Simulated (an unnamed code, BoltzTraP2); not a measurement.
# Carriers in KCuCl2 (invented, alpha-NaFeO2 type), part 2 of 4

How do electrons and holes move in KCuCl2 (invented, alpha-NaFeO2 type)? Find the band edges, their curvature and the transport coefficients against doping.

unnamed code; DFT PBE, scalar-relativistic, plane waves, PAW.

So far, gap on the ground-state mesh (eV): step 2 (a first look on a coarse mesh) 1.26; step 3 (relaxing cell and atoms) 1.33.

### 4. Relaxation

Gaps and masses hang on the geometry, which is therefore relaxed at this level first.

Input file input.yaml:

```yaml
crystal:
  lattice:
    - [2.0110124673, 1.1610584234, 6.6319888994]
    - [-2.0110124673, 1.1610584234, 6.6319888994]
    - [0.0, -2.3221173445, 6.6319888122]
  atoms:
    - { symbol: K, position: [1.0, 0.0, 0.0] }
    - { symbol: Cu, position: [0.5, 0.5, 0.5] }
    - { symbol: Cl, position: [0.2315966873, 0.2315966873, 0.2315966873] }
    - { symbol: Cl, position: [0.7684033127, 0.7684033127, 0.7684033127] }
kpoints:
  mp_grid: { grid: [9, 9, 9] }
hamiltonian:
  xc: pbe
scf:
  occupations: { method: gaussian, width: 0.02 }
output:
  forces: true
  stress: true
  eigenvalues: true
  write_density: true
  write_potential: true
  elf: true
  volumetric_format: npy
relax:
  adjacent_minimum: "off"
  f_tol: 0.005
  max_steps: 80
  cell: { stress_tol: 0.05 }
```

The run is started by

```sh
$ dft run input.yaml --threads 2 --pin off --max-ram 5120MiB --backend cpu --events-out ev --progress --plain --runs-dir out
```

Numbers of over 12 decimals in the logs are rounded to 6 here.

What it wrote:

```text
[...]
Crystal: 4 atoms, lattice volume = 92.910 Å³
Basis set: ecut = 420 eV, 1817 PW (Γ), FFT grids on a1−a2, a2, −a2+a3, exchange–correlation on 54×96×54 points (8 copies of the dense FFT grid, shifted against one another)
Bands: 26, of which v1, the nominal top of the filled ones, is band 21 counted from 1 (20 counted from 0)
Symmetry: 12 space group operations
[...]
k-points: 85 of 729
[...]
SCF iter   1: F=—  HF=-10326.012612 eV  |F-HF|=—  |Δ(HF+E_count)|=         —  Δρ=1.62e-3  dr2=6.28e-3  ethr=1.77e-3  ⟨swp⟩=7.1  Hψ=10184  notcnv=0
[...]
SCF iter   8: F=-10326.011443 eV  HF=-10326.011443 eV  |F-HF|=1.89e-9  |Δ(HF+E_count)|=   5.20e-8  Δρ=1.73e-6  dr2=2.64e-9  ethr=2.38e-10  ⟨swp⟩=12.1  Hψ=14698  notcnv=0
SCF 1 converged in 8 iterations: F = -10326.011443 eV  dr2 = 2.64e-9
[...]
relax step   1: F+E_penalty+E_count = -10326.01144320 eV  Δ(F+E_penalty+E_count) = +0.000e0 eV  max|allowed force component| = 1.670e-2 eV/Å  Δτ_max = 0.0000 Å  P = -0.096 GPa  Ω = 92.910 Å³  (8 SCF iters, dr2 threshold 1.00e-7 eV, accepted)
Crystal: 4 atoms, lattice volume = 92.750 Å³
Basis set: ecut = 420 eV, 1811 PW (Γ), FFT grids on a1−a2, a2, −a2+a3, exchange–correlation on 54×96×54 points (8 copies of the dense FFT grid, shifted against one another)
[...]
SCF iter   6: F=-10326.011636 eV  HF=-10326.011636 eV  |F-HF|=7.71e-9  |Δ(HF+E_count)|=   6.91e-9  Δρ=3.71e-6  dr2=7.71e-9  ethr=1.01e-10  ⟨swp⟩=8.0  Hψ=12505  notcnv=0
SCF 2 converged in 6 iterations: F = -10326.011636 eV  dr2 = 7.71e-9
relax step   2: F+E_penalty+E_count = -10326.01163559 eV  Δ(F+E_penalty+E_count) = -1.924e-4 eV  max|allowed force component| = 1.294e-3 eV/Å  Δτ_max = 0.0029 Å  P = -0.040 GPa  Ω = 92.750 Å³  energy of the carried Pulay correction = +2.548e-5 eV  (6 SCF iters, dr2 threshold 4.23e-8 eV, accepted)
Crystal: 4 atoms, lattice volume = 92.625 Å³
Basis set: ecut = 420 eV, 1799 PW (Γ), FFT grids on a1−a2, a2, −a2+a3, exchange–correlation on 54×96×54 points (8 copies of the dense FFT grid, shifted against one another)
[...]
SCF iter   5: F=-10326.011696 eV  HF=-10326.011696 eV  |F-HF|=3.54e-9  |Δ(HF+E_count)|=   2.95e-8  Δρ=2.03e-6  dr2=3.92e-9  ethr=2.11e-11  ⟨swp⟩=6.0  Hψ=13307  notcnv=0
SCF 3 converged in 5 iterations: F = -10326.011696 eV  dr2 = 3.92e-9
relax step   3: F+E_penalty+E_count = -10326.01169567 eV  Δ(F+E_penalty+E_count) = -6.008e-5 eV  max|allowed force component| = 8.314e-4 eV/Å  Δτ_max = 0.0002 Å  P = +0.001 GPa  Ω = 92.625 Å³  energy of the carried Pulay correction = +4.522e-5 eV  (5 SCF iters, dr2 threshold 8.87e-9 eV, accepted)
[...]
SCF iter   5: F=-10326.011653 eV  HF=-10326.011653 eV  |F-HF|=1.49e-10  |Δ(HF+E_count)|=   1.20e-9  Δρ=1.76e-7  dr2=2.95e-11  ethr=1.00e-12  ⟨swp⟩=5.6  Hψ=9597  notcnv=0
SCF 4 converged in 5 iterations: F = -10326.011653 eV  dr2 = 2.95e-11
relax step   4: F+E_penalty+E_count = -10326.01165299 eV  Δ(F+E_penalty+E_count) = +4.268e-5 eV  max|allowed force component| = 8.337e-4 eV/Å  Δτ_max = 0.0000 Å  P = +0.001 GPa  Ω = 92.625 Å³  stress off target by 5.41e-3 GPa  SCF on the basis re-selected at this cell (its energy is not comparable with the rows above)  (5 SCF iters)
[...]
SCF converged after 5 iterations
Free energy (F): -10326.011653 eV
[...]
Internal energy: -10326.011653 eV  (E = F + TS)
E sigma→0 (E₀):  -10326.011653 eV
Fermi energy:    6.644604 eV
[...]
--- Forces (eV/Å), atoms counted from 1 ---
  atom   1  K      0.00000000    -0.00000000     0.00000000
  atom   2  Cu     0.00000000     0.00000000     0.00000000
  atom   3  Cl    -0.00000000    -0.00000000     0.00083367
  atom   4  Cl     0.00000000     0.00000000    -0.00083367
  max |Σ_I F_I| component: 1.68e-29 eV/Å
--- Stress (GPa, compression-positive) ---
       -0.000889       0.000000      -0.000000
        0.000000      -0.000889      -0.000000
       -0.000000      -0.000000       0.005406
  P = ⅓ Tr σ = 0.0012 GPa (0.012 kbar)
--- Band table (eV; the first three rows and the last of 85) ---
  k-point 0: bands = [... 17 lower, 5.2203, 5.3139, 5.9289, 5.9289, 7.3099, 9.8890, 10.5943, 12.2199, ... 1 higher]
  k-point 1: bands = [... 17 lower, 5.2613, 5.3460, 5.8769, 5.9107, 7.7028, 10.1112, 10.6451, 11.9771, ... 1 higher]
  k-point 2: bands = [... 17 lower, 5.3353, 5.3839, 5.7752, 5.8846, 8.5148, 10.3257, 10.6393, 11.8578, ... 1 higher]
  k-point 84: bands = [... 17 lower, 5.2621, 5.3412, 5.8693, 5.9444, 8.5201, 9.5861, 10.2452, 11.9449, ... 1 higher]
--- Relaxed structure (3 steps of the walk, 3 accepted, 1 SCFs on fresh bases) ---
[...]
cell:  # Å, volume = 92.6253 Å³
    - [2.006647, 1.158538, 6.640443]
    - [-2.006647, 1.158538, 6.640443]
    - [0, -2.317076, 6.640443]
  atoms:
    - { symbol: K, position: [1.0, 5.551115123125783e-17, 0.0] }
    - { symbol: Cu, position: [0.5, 0.5, 0.500000] }
    - { symbol: Cl, position: [0.231442, 0.231442, 0.231442] }
    - { symbol: Cl, position: [0.768558, 0.768558, 0.768558] }
```

Wall time 19 s (2 threads of Arm Neoverse V2, shared host); peak memory 0.49 GiB.

Relaxation path:

| step | energy less that of the first step (eV) | largest force component (eV/Å) | pressure (GPa) | volume (Å³) |
| --- | --- | --- | --- | --- |
| 1 | 0.0000 | 0.0167 | -0.10 | 92.91 |
| 2 | -0.0002 | 0.0013 | -0.04 | 92.75 |
| 3 | -0.0003 | 0.0008 | 0.00 | 92.63 |
| 4* | -0.0002 | 0.0008 | 0.00 | 92.63 |

Relaxation steps marked * repeat the geometry before them on a plane-wave basis chosen anew for their cell, so energy and pressure can jump there.

Forces are held to the 12 operations that the run works with; a distortion that breaks them can't arise in this run.

| conventional cell, symmetrised | before | after | change |
| --- | --- | --- | --- |
| a (Å) | 4.022 | 4.013 | -0.2 % |
| b (Å) | 4.022 | 4.013 | -0.2 % |
| c (Å) | 19.896 | 19.921 | +0.1 % |
| volume (Å³/atom) | 23.23 | 23.16 | -0.3 % |

Final coordinates:

```xyz
4
Lattice="2.0066 1.1585 6.6404 -2.0066 1.1585 6.6404 0.0000 -2.3171 6.6404" Properties=species:S:1:pos:R:3 pbc="T T T"
K     2.0066    1.1585    6.6404
Cu    0.0000    0.0000    9.9607
Cl    0.0000    0.0000    4.6106
Cl    0.0000    0.0000   15.3107
```

Numbers from this step:

| Item | Value |
| --- | --- |
| free energy | -10326.0117 eV |
| pressure | 0.001209 GPa |
| energy per atom | -2581.5029 eV |
| volume per atom | 23.16 Å³ |
| VBM k | 0.4444, 0.4444, 0.4444 |
| gap on the ground-state mesh | 1.331 eV |
| direct gap on the ground-state mesh | 1.381 eV |

Valence density in the ac plane of the conventional cell at fractional y = 0.000, with atoms of K and Cu and Cl within 0.2 Å of it. It is the smooth field of the valence electrons, not physical close to the nuclei.

Values in e/Å³, 24 rows by 14 columns, each cell a mean:
```
 3  2  1  0  0  0  0  0  0  0  0  1  2  3
 0  0  0  0  0  0  0  0  0  0  0  0  0  0
 0  0  0  0  0  0  0  0  0  0  0  0  0  0
 0  0  0  0  0  0  0  0  0  0  0  0  0  0
 1  1  1  0  0  0  0  0  0  0  0  0  1  1
 1  1  1  1  0  0  0  0  0  0  0  1  2  1
 1  1  1  0  0  0  0  0  0  0  0  0  1  1
 0  0  0  0  0  0  0  0  0  0  0  0  0  0
 0  0  0  0  0  0  0  0  0  0  0  0  0  0
 0  0  0  0  0  0  0  0  0  0  0  0  0  0
 0  0  0  0  0  0  0  0  0  0  0  0  0  0
29 12  2  0  0  0  0  0  0  0  0  1  5 20
16  7  2  0  0  0  0  0  0  0  0  1  3 11
 0  0  0  0  0  0  0  0  0  0  0  0  0  0
 0  0  0  0  0  0  0  0  0  0  0  0  0  0
 0  0  0  0  0  0  0  0  0  0  0  0  0  0
 0  0  0  0  0  0  0  0  0  0  0  0  0  0
 1  1  1  0  0  0  0  0  0  0  0  0  1  1
 1  1  1  1  0  0  0  0  0  0  0  1  2  1
 1  1  0  0  0  0  0  0  0  0  0  0  0  1
 0  0  0  0  0  0  0  0  0  0  0  0  0  0
 0  0  0  0  0  0  0  0  0  0  0  0  0  0
 0  0  0  0  0  0  0  0  0  0  0  0  0  0
 3  3  2  0  0  0  0  0  0  0  0  1  2  3
```
Columns run along a (4.0 Å), rows up along c (19.9 Å), edges of the conventional cell, whose origin can differ from the input's. Atoms in or near the plane, at fractional coordinates: K at (0.00, 0.00), Cu at (0.00, 0.50), Cl at (0.00, 0.23), Cl at (0.00, 0.77).

Electrostatic potential energy in the ac plane of the conventional cell at fractional y = 0.000, with atoms of K and Cu and Cl within 0.2 Å of it. With pseudopotentials it is smooth inside the atoms' cores, unlike the true potential.

Ten even steps from '_' (-42 eV) to '@' (10 eV), each cell a mean:
```
::--++%%@@@@@@@@@@@@%%##==::
%%@@@@@@@@@@@@@@@@@@@@@@@@@@
@@@@@@@@@@@@@@@@@@@@@@@@@@@@
@@@@@@@@@@@@@@@@@@@@@@@@@@@@
++**%%@@@@@@@@@@@@@@@@%%##++
____--%%@@@@@@@@@@@@@@**..__
**##%%@@@@@@@@@@@@@@@@@@##**
@@@@@@@@@@@@%%%%%%@@@@@@@@@@
@@@@@@@@@@@@@@@@@@@@@@@@@@@@
@@@@@@@@@@@@@@@@@@@@@@@@@@@@
%%%%@@@@@@@@@@@@@@@@@@@@@@%%
__..==%%@@@@@@@@@@@@@@**::__
..::++%%@@@@@@@@@@@@@@##==::
@@@@@@@@@@@@@@@@@@@@@@@@@@@@
@@@@@@@@@@@@@@@@@@@@@@@@@@@@
@@@@@@@@@@@@%%%%%%@@@@@@@@@@
@@@@@@@@@@@@@@%%@@@@@@@@@@@@
==++##@@@@@@@@@@@@@@@@%%**==
____--%%@@@@@@@@@@@@@@**::__
####%%@@@@@@@@@@@@@@@@@@%%##
@@@@@@@@@@@@@@@@@@@@@@@@@@@@
@@@@@@@@@@@@@@@@@@@@@@@@@@@@
%%%%@@@@@@@@@@@@@@@@@@@@%%%%
__..==##%%@@@@@@@@@@%%**--..
```
Columns run along a (4.0 Å; values clipped at the 3rd and 97th percentile), rows up along c (19.9 Å), edges of the conventional cell, whose origin can differ from the input's. Atoms in or near the plane, at fractional coordinates: K at (0.00, 0.00), Cu at (0.00, 0.50), Cl at (0.00, 0.23), Cl at (0.00, 0.77).

ELF in the ac plane of the conventional cell at fractional y = 0.000, with atoms of K and Cu and Cl within 0.2 Å of it. It is the smooth field of the valence electrons, not physical close to the nuclei.

Ten even steps from '_' (0.01) to '@' (0.85), each cell a mean:
```
@@@@%%**::____..____--##@@@@
::::....::==****++--..__..::
______..==++******++::..____
::....__............____..::
@@@@%%**::..______..==##%%@@
++%%@@@@##--____..==%%@@@@##
@@@@%%**--..______..++%%@@@@
==--..____..----::..__..::--
__________....::..__________
______..::--======--::______
........--**######++::......
**==::......::::::......--++
++--::....::----::......::==
........==**##%%##++::..__..
________..::::--::::..______
__________..::::::..________
++==--..__..::::::..__::==++
@@@@@@%%==..______::**%%@@@@
**%%@@@@**::____..==%%@@@@##
%%%%**==::..______..::++##%%
..______..::::::::....____..
______..==**######++--..____
====::....--++++==::....--==
%%@@@@##::________..==%%@@@@
```
Columns run along a (4.0 Å), rows up along c (19.9 Å), edges of the conventional cell, whose origin can differ from the input's. Atoms in or near the plane, at fractional coordinates: K at (0.00, 0.00), Cu at (0.00, 0.50), Cl at (0.00, 0.23), Cl at (0.00, 0.77).

### 5. Tighter thresholds

The runs that follow take small differences, which need a base closer to rest than an ordinary relaxation gives.

Input file input.yaml:

```yaml
crystal:
  lattice:
    - [2.0066468697, 1.1585379442, 6.6404433673]
    - [-2.0066468697, 1.1585379442, 6.6404433673]
    - [0.0, -2.3170763869, 6.6404432803]
  atoms:
    - { symbol: K, position: [1.0, 0.0, 0.0] }
    - { symbol: Cu, position: [0.5, 0.5, 0.5] }
    - { symbol: Cl, position: [0.2314419111, 0.2314419111, 0.2314419111] }
    - { symbol: Cl, position: [0.7685580889, 0.7685580889, 0.7685580889] }
kpoints:
  mp_grid: { grid: [9, 9, 9] }
hamiltonian:
  xc: pbe
scf:
  occupations: { method: fixed }
output:
  forces: true
  stress: true
  eigenvalues: true
relax:
  adjacent_minimum: "off"
  f_tol: 0.001
  max_steps: 60
  cell: { stress_tol: 0.01 }
```

What it wrote:

```text
[...]
Crystal: 4 atoms, lattice volume = 92.625 Å³
Basis set: ecut = 420 eV, 1799 PW (Γ), FFT grids on a1−a3, a2−a3, a3, exchange–correlation on 54×54×96 points (8 copies of the dense FFT grid, shifted against one another)
Bands: 26, of which v1, the nominal top of the filled ones, is band 21 counted from 1 (20 counted from 0)
Symmetry: 12 space group operations
[...]
cell:  # Å, volume = 92.6253 Å³
    - [2.006647, 1.158538, 6.640443]
    - [-2.006647, 1.158538, 6.640443]
    - [0.0, -2.317076, 6.640443]
  atoms:
    - { symbol: K, position: [1.0, 0.0, 5.551115123125783e-17] }
    - { symbol: Cu, position: [0.5, 0.5, 0.5] }
    - { symbol: Cl, position: [0.2314419111, 0.2314419111, 0.2314419111] }
    - { symbol: Cl, position: [0.7685580889, 0.7685580889, 0.7685580889] }
[key lines of the parts left out:]
SCF converged after 7 iterations
Free energy (F): -10326.011653 eV
Fermi energy:    5.978910 eV
P = ⅓ Tr σ = 0.0012 GPa (0.012 kbar)
```

Run time: 9.9 s. Hardware: 2 threads; peak memory 0.47 GiB; 20 s of CPU time.

Little changed from the start: no atom moved by 0.005 Å and no cell edge by 0.1 %.

This step gave:

```
pressure : 0.001206 GPa
```

### 6. Bands over the whole zone

A mesh of 18×18×18 points at fixed density shows where the extrema lie and feeds the interpolation.

Input file input.yaml:

```yaml
crystal:
  lattice:
    - [2.0066468697, 1.1585379442, 6.6404433673]
    - [-2.0066468697, 1.1585379442, 6.6404433673]
    - [0.0, -2.317076387, 6.6404432803]
  atoms:
    - { symbol: K, position: [1.0, 0.0, 0.0] }
    - { symbol: Cu, position: [0.5, 0.5, 0.5] }
    - { symbol: Cl, position: [0.2314419111, 0.2314419111, 0.2314419111] }
    - { symbol: Cl, position: [0.7685580889, 0.7685580889, 0.7685580889] }
kpoints:
  mp_grid: { grid: [9, 9, 9] }
  band_path:
    path:
      - [[0.0, 0.0, 0.0], [0.5, 0.5, 0.5], [0.81304085, 0.18695915, 0.5]]
      - [[0.5, -0.18695915, 0.18695915], [0.5, 0.0, 0.0], [0.0, 0.0, 0.0], [0.34347958, -0.34347958, 0.0]]
      - [[0.65652042, 0.0, 0.34347958], [0.5, 0.0, 0.5], [0.0, 0.0, 0.0]]
    npoints: 8
hamiltonian:
  xc: pbe
scf:
  occupations: { method: gaussian, width: 0.01 }
  n_extra_bands: 10
output:
  eigenvalues: true
  boltztrap: { nscf_kmesh: [18, 18, 18] }
checkpoint:
  read: start.run
  write: ck
  compress: false
  write_wavefunctions: false
  write_every: 100000
```

What it wrote:

```text
Warning: checkpoint.read: basis.xc_grid differs: saved 2, current 1 (points along each axis for each point of the dense box; where the key is left out runs that use forces, runs that use the stress, dielectric runs by a finite field, finite-displacement phonons, runs of phonons.displacement_patterns under a GGA or a meta-GGA, phonons by method: dfpt, dielectric runs by the response, runs on support functions, runs on [...]
[...]
Crystal: 4 atoms, lattice volume = 92.625 Å³
Basis set: ecut = 420 eV, 1799 PW (Γ), FFT grids on a1−a3, a2−a3, a3
Bands: 31, of which v1, the nominal top of the filled ones, is band 21 counted from 1 (20 counted from 0)
Symmetry: 12 space group operations
[...]
k-points: 85 of 729
[...]
SCF iter   2: F=-10326.011660 eV  HF=-10326.011660 eV  |F-HF|=2.00e-11  |Δ(HF+E_count)|=   1.66e-8  Δρ=2.90e-7  dr2=4.37e-11  ethr=1.00e-12  ⟨swp⟩=5.2  Hψ=9108  notcnv=0
SCF 1 converged in 2 iterations: F = -10326.011660 eV  dr2 = 4.37e-11
[...]
NSCF: frozen V_eff on 59 k-points
[...]
SCF converged after 2 iterations
Free energy (F): -10326.011660 eV
[...]
Internal energy: -10326.011660 eV  (E = F + TS)
E sigma→0 (E₀):  -10326.011660 eV
Fermi energy:    6.644456 eV
[...]
--- Band table (eV; the first three rows and the last of 85) ---
  k-point 0: bands = [... 17 lower, 5.2203, 5.3139, 5.9289, 5.9289, 7.3099, 9.8890, 10.5943, 12.2199, ... 6 higher]
  k-point 1: bands = [... 17 lower, 5.2613, 5.3460, 5.8769, 5.9107, 7.7028, 10.1112, 10.6451, 11.9771, ... 6 higher]
  k-point 2: bands = [... 17 lower, 5.3353, 5.3839, 5.7752, 5.8846, 8.5148, 10.3257, 10.6393, 11.8578, ... 6 higher]
  k-point 84: bands = [... 17 lower, 5.2621, 5.3412, 5.8694, 5.9444, 8.5201, 9.5861, 10.2453, 11.9449, ... 6 higher]
```

Wall time 22 s (2 threads); peak memory 0.91 GiB.

Electronic bands along the path, in eV, zero at the Fermi level of the run; v1 is the highest filled band, c1 the lowest empty one:

| point | v4 | v3 | v2 | v1 | c1 | c2 | c3 | c4 |
| --- | --- | --- | --- | --- | --- | --- | --- | --- |
| Γ | -1.42 | -1.33 | -0.72 | -0.72 | 0.67 | 3.25 | 3.95 | 5.58 |
| halfway | -1.42 | -1.33 | -0.69 | -0.69 | 1.11 | 3.08 | 3.65 | 5.54 |
| T | -1.42 | -1.34 | -0.66 | -0.66 | 1.73 | 2.71 | 3.38 | 5.29 |
| halfway | -1.32 | -1.26 | -0.92 | -0.78 | 2.44 | 3.38 | 4.50 | 4.63 |
| H2 | -1.25 | -1.24 | -0.86 | -0.83 | 3.01 | 4.27 | 4.29 | 6.02 |
| jump to H0 | -1.25 | -1.24 | -0.86 | -0.83 | 3.01 | 4.27 | 4.29 | 6.02 |
| halfway | -1.27 | -1.26 | -0.85 | -0.84 | 2.84 | 3.85 | 4.89 | 5.31 |
| L | -1.30 | -1.27 | -0.83 | -0.73 | 2.65 | 3.27 | 4.75 | 5.53 |
| halfway | -1.29 | -1.26 | -0.89 | -0.76 | 2.06 | 3.65 | 4.00 | 5.34 |
| Γ | -1.42 | -1.33 | -0.72 | -0.72 | 0.67 | 3.25 | 3.95 | 5.58 |
| halfway | -1.29 | -1.27 | -0.85 | -0.84 | 2.39 | 3.89 | 3.94 | 5.11 |
| S0 | -1.24 | -1.24 | -0.87 | -0.84 | 3.00 | 4.29 | 4.34 | 5.90 |
| jump to S2 | -1.24 | -1.24 | -0.87 | -0.84 | 3.00 | 4.29 | 4.34 | 5.90 |
| halfway | -1.28 | -1.26 | -0.85 | -0.79 | 2.68 | 3.65 | 4.02 | 6.11 |
| F | -1.31 | -1.27 | -0.84 | -0.76 | 2.34 | 3.35 | 3.71 | 6.60 |
| halfway | -1.30 | -1.26 | -0.84 | -0.74 | 2.19 | 3.35 | 3.96 | 5.44 |
| Γ | -1.42 | -1.33 | -0.72 | -0.72 | 0.67 | 3.25 | 3.95 | 5.58 |

The path shows an indirect gap of 1.33 eV (valence top at T, conduction bottom at Γ). The least direct gap is 1.38 eV.

(Continued in part 3 of 4.)

[Launcher and loader lines and one remark on files are left out of these logs.]

[Logs are printed without paths, hosts, clocks, repeated set-up lines and the standing remarks that a program may print on its own settings, such as how far it seeks lower states.]

[Hosts, paths, dates, database ids (printed as entryN), source tags and the programs' standing remarks are cut or masked in the printed files.]
